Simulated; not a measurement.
# Converging the field response of a BaCeO3 (001), CeO2 faces film, part 3 of 3

Aim: a convergence study of the equivalent conductor thickness of a BaCeO3 (001), CeO2 faces film, with the cost of each setting.

Plane-wave DFT, PBE, built-in PAW (the session's first sound run).

So far, equivalent conductor thickness p/(ε₀AE) (Å): step 2 (run, setting first choice) 9.34; step 15 (run, box 26.9 Å (run 5)) 9.35; step 16 (single point, box 26.9 Å (run 6)) 9.39; step 17 (run, box 26.9 Å (run 6)) 9.34; step 18 (single point, box 26.9 Å (run 7)) 9.34.

### Step 19. Single point, box 26.9 Å (run 8)

This step: plane-wave DFT, LDA, built-in PAW.

Contents of input.yaml:

```yaml
crystal:
  lattice:
    - [4.44, 0.0, 0.0]
    - [0.0, 4.44, 0.0]
    - [0.0, 0.0, 26.88]
  atoms:
    - { symbol: Ce, position: [0.5, 0.5, 0.3348214286] }
    - { symbol: O, position: [0.0, 0.5, 0.3348214286] }
    - { symbol: O, position: [0.5, 0.0, 0.3348214286] }
    - { symbol: Ba, position: [0.0, 0.0, 0.4174107143] }
    - { symbol: O, position: [0.5, 0.5, 0.4174107143] }
    - { symbol: Ce, position: [0.5, 0.5, 0.5] }
    - { symbol: O, position: [0.0, 0.5, 0.5] }
    - { symbol: O, position: [0.5, 0.0, 0.5] }
    - { symbol: Ba, position: [0.0, 0.0, 0.5825892857] }
    - { symbol: O, position: [0.5, 0.5, 0.5825892857] }
    - { symbol: Ce, position: [0.5, 0.5, 0.6651785714] }
    - { symbol: O, position: [0.0, 0.5, 0.6651785714] }
    - { symbol: O, position: [0.5, 0.0, 0.6651785714] }
kpoints:
  mp_grid: { grid: [6, 6, 1] }
hamiltonian:
  xc: lda
scf:
  occupations: { method: fixed }
  convergence: { dr2_threshold: 1.0e-10 }
efield:
  axis: 3
  dipole_correction: true
  ramp_position: 0.97
  ramp_width: 0.06
  amplitude: 0.1
output:
  write_potential: true
  write_density: true
  volumetric_format: npy
```

Started as:

```bash
> dft run input.yaml --threads 4 --pin off --max-ram 6144MiB --backend cpu --events-out ev --progress --plain --runs-dir out
```

Numbers of over 12 decimals in the logs are rounded to 6 here.

The program printed:

```text
[...]
Crystal: 13 atoms, lattice volume = 529.902 Å³
Basis set: ecut = 420 eV, 10433 PW (Γ)
Bands: 65, of which v1, the nominal top of the filled ones, is band 52 counted from 1 (51 counted from 0)
Symmetry: 8 space group operations
k-points: 10 of 36
[...]
k-point 0: bands = [... 48 lower, 0.5723, 0.5723, 0.7032, 0.7032, 2.5465, 2.7012, 2.8032, 2.8219, ... 9 higher]
  k-point 1: bands = [... 48 lower, 0.2222, 0.4690, 0.5314, 0.6559, 2.5459, 2.7011, 2.7324, 2.7541, ... 9 higher]
  k-point 2: bands = [... 48 lower, -0.0009, 0.4172, 0.4743, 0.5866, 2.5431, 2.6255, 2.6583, 2.6986, ... 9 higher]
  k-point 9: bands = [... 48 lower, 0.1206, 0.2183, 0.6811, 0.8463, 2.5257, 2.5776, 2.6093, 2.6093, ... 9 higher]
[key lines of the parts left out:]
SCF converged after 23 iterations
Free energy (F): -35213.114527 eV
Fermi energy:    0.846281 eV
Dipole field:    D = 0.034799 V/Å  (p = 0.101906 e·Å, saw-weighted, corrected)
```

Wall time 14 s (4 threads of Intel Xeon Platinum 8488C (Sapphire Rapids), shared host); peak memory 1.3 GiB; 52 s of CPU time.

The dipole corresponds to a conductor 9.354 Å thick, +0.12 % from the first choice, at 1.0 times its CPU time.

### Step 20. Single point, box 26.9 Å (run 9)

This step: plane-wave DFT, PBE, norm-conserving.

input.yaml: that of step 19 with these lines changed.

```diff
@@ -22,3 +22,4 @@
 hamiltonian:
-  xc: lda
+  xc: pbe
+  pseudopotentials: { kind: nc }
 scf:
```

The program printed:

```text
Error: no pseudopotential record for Ce at <dir> Nothing was run.
  By this build's list the table `kind: nc`, `accuracy: standard` of `hamiltonian.pseudopotentials` has no Ce in this build's library.
Fix: take Ce from another table that serves this run, or name a record of your own for Ce alone.
  `kind`, and `accuracy` or `source` (`level` with this project's own files alone, `core` of norm-conserving files with no table named), under `hamiltonian.pseudopotentials` apply to every element of the deck. For PBE this build's library has files of Ce, which may not all serve this run, under
    kind: nc       accuracy: lanthanide_3plus (`lanthanide_3plus` for 3+ ions alone)
    kind: paw      source: dft or jth, or accuracy: standard or stringent (the limits of `source: dft`: that key's Limitations)
  To change Ce alone, name a record of the deck's `kind` under `hamiltonian.pseudopotentials.paw`, as `Ce: <path>` (`python -m dft.pseudopotential add <file.upf> <file.paw>` makes one from a UPF file).
  `python` is the interpreter of the environment that holds the engine's wheel, or a checkout's `.venv/bin/python`.
```

Elapsed: 0.03 s, on 4 threads; peak memory 0.12 GiB.

The program refused the input before any cycle.

The program's message: “Error: no pseudopotential record for Ce at <dir> Nothing was run.”

### Step 21. Single point, box 26.9 Å (run 10)

This step: plane-wave DFT, PBE, JTH PAW.

input.yaml: that of step 20 with these lines changed.

```diff
@@ -23,3 +23,3 @@
   xc: pbe
-  pseudopotentials: { kind: nc }
+  pseudopotentials: { kind: paw, source: jth }
 scf:
```

The program printed:

```text
[...]
k-point 0: bands = [... 48 lower, 0.8853, 0.8853, 1.0161, 1.0161, 2.8513, 3.0066, 3.1054, 3.1306, ... 9 higher]
  k-point 1: bands = [... 48 lower, 0.5351, 0.7881, 0.8478, 0.9722, 2.8506, 3.0063, 3.0397, 3.0639, ... 9 higher]
  k-point 2: bands = [... 48 lower, 0.3051, 0.7403, 0.7959, 0.9087, 2.8475, 2.9395, 2.9688, 3.0035, ... 9 higher]
  k-point 9: bands = [... 48 lower, 0.4334, 0.5168, 0.9730, 1.1388, 2.8313, 2.9009, 2.9165, 2.9165, ... 9 higher]
[key lines of the parts left out:]
SCF converged after 23 iterations
Free energy (F): -36102.529693 eV
Fermi energy:    1.138796 eV
Dipole field:    D = 0.034805 V/Å  (p = 0.101923 e·Å, saw-weighted, corrected)
```

Elapsed: 85 s, on 4 threads; peak memory 4.2 GiB.

The dipole corresponds to a conductor 9.356 Å thick, +0.14 % from the first choice, at 6.3 times its CPU time.

### Step 22. Side by side

Times are for 4 threads of Intel Xeon Platinum 8488C (Sapphire Rapids), shared host. The runs compared:

```tsv
no.	setting	equivalent conductor thickness p/(ε₀AE) (Å)	time	memory (GiB)
1	first choice	9.343	14 s	1.3
2	cutoff 250 eV	9.369	7.1 s	0.81
3	cutoff 330 eV	9.343	9.9 s	1
4	cutoff 600 eV	9.343	23 s	1.9
5	mesh 1x1	9.752	1.8 s	0.61
6	mesh 2x2	9.327	3.3 s	1.00
7	mesh 3x3	9.337	5.1 s	0.91
8	mesh 12x12	9.343	42 s	1.7
9	vacuum 10 Å	9.337	10 s	1.0
10	vacuum 14 Å	9.343	12 s	1.2
11	vacuum 26 Å	9.342	17 s	1.5
12	field 0.005 V/Å	9.343	12 s	1.3
13	field 0.03 V/Å	9.342	12 s	1.3
14	field 0.3 V/Å	9.348	14 s	1.3
15	SCF threshold 1e-04 eV	9.393	13 s	1.3
16	SCF threshold 1e-06 eV	9.345	13 s	1.3
17	SCF threshold 1e-08 eV	9.343	13 s	1.3
18	LDA, built-in PAW (420 eV)	9.354	14 s	1.3
19	PBE, JTH PAW (1380 eV)	9.356	85 s	4.2
```

### Step 23. What came out

| Property | Result |
| --- | --- |
| equivalent conductor thickness, first choice | 9.343 Å |
| equivalent conductor thickness, cutoff 600 eV | 9.343 Å |
| equivalent conductor thickness, mesh 1x1 | 9.752 Å |
| equivalent conductor thickness, vacuum 26 Å | 9.342 Å |
| equivalent conductor thickness, LDA, built-in PAW (420 eV) | 9.354 Å |

The first choice gives 9.34 Å. Numerical settings off by more than 1 % against it: mesh 1x1 (+4.4 %). The cheapest single change that stays within 0.5 % is mesh 2x2, at 23 % of the CPU time. Functionals and files move it by +0.1 % (LDA, built-in PAW (420 eV)) and +0.1 % (PBE, JTH PAW (1380 eV)). The film is symmetric and its atoms are held, so the dipole is the electronic response to the field alone. Times of a few seconds on a shared host rank the settings only roughly. In 1 run of the series (vacuum 10 Å) the program warns that electrons reach the sawtooth's ramp, which makes dipole and work function less sure.

[Logs are printed without paths, hosts, clocks, repeated set-up lines and the standing remarks that a program may print on its own settings, such as how far it seeks lower states.]

[Hosts, paths, dates, database ids (printed as entryN), source tags and the programs' standing remarks are cut or masked in the printed files.]

[Maps of the electrostatic potential energy from the program leave out the sawtooth potential of an applied field or a dipole correction, so their vacuum need not be flat; planar profiles and work functions include it.]
